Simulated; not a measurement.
# Calculated records

```
Simulated STM of 1T-PbF2, 2 layers, AB
1.0
     4.18397    0.00000    0.00000
    -2.09199    3.62343    0.00000
     0.00000    0.00000   21.89808
F Pb
4 2
Direct
  0.66667 0.33333 0.38816
  0.33333 0.66667 0.46726
  0.00000 0.00000 0.53274
  0.66667 0.33333 0.61184
  0.00000 0.00000 0.42181
  0.33333 0.66667 0.57819
# method: plane-wave DFT, PBE-D4, built-in PAW; Tersoff-Hamann images (and 1 further level or step)
# program: unnamed code
# settings of one run: cutoff 600 eV, 24×24×1 k-mesh, Fermi-Dirac occupations, smearing width 0.05 eV, surface 1T-PbF2, 2 layers, AB, biases (-1, -1.5, -2.5, 1, 1.5, 2.5) V, heights (3.5) Å
# cost: 4 runs, 16 min in all on 2 threads of Arm Neoverse N1, shared host (the runs of this entry)
# notes: The program’s warnings: dispersion switch in reach, published levels not confirmed and xc potential rough in thin density. Spin-orbit coupling is left out, which matters for the bands of elements this heavy.
# ionisation energy, upper face: 6.70 eV
# filled states, sample bias -2.5 V, setpoint the mean density at 3.5 Å: corrugation 0.50 Å, highest over Pb
# empty states, sample bias +2.5 V, setpoint the mean density at 3.5 Å: corrugation 0.20 Å, highest over Pb
```

[Logs are printed without paths, hosts, clocks, repeated set-up lines and the standing remarks that a program may print on its own settings, such as how far it seeks lower states.]

[Hosts, paths, dates, database ids (printed as entryN), source tags and the programs' standing remarks are cut or masked in the printed files.]
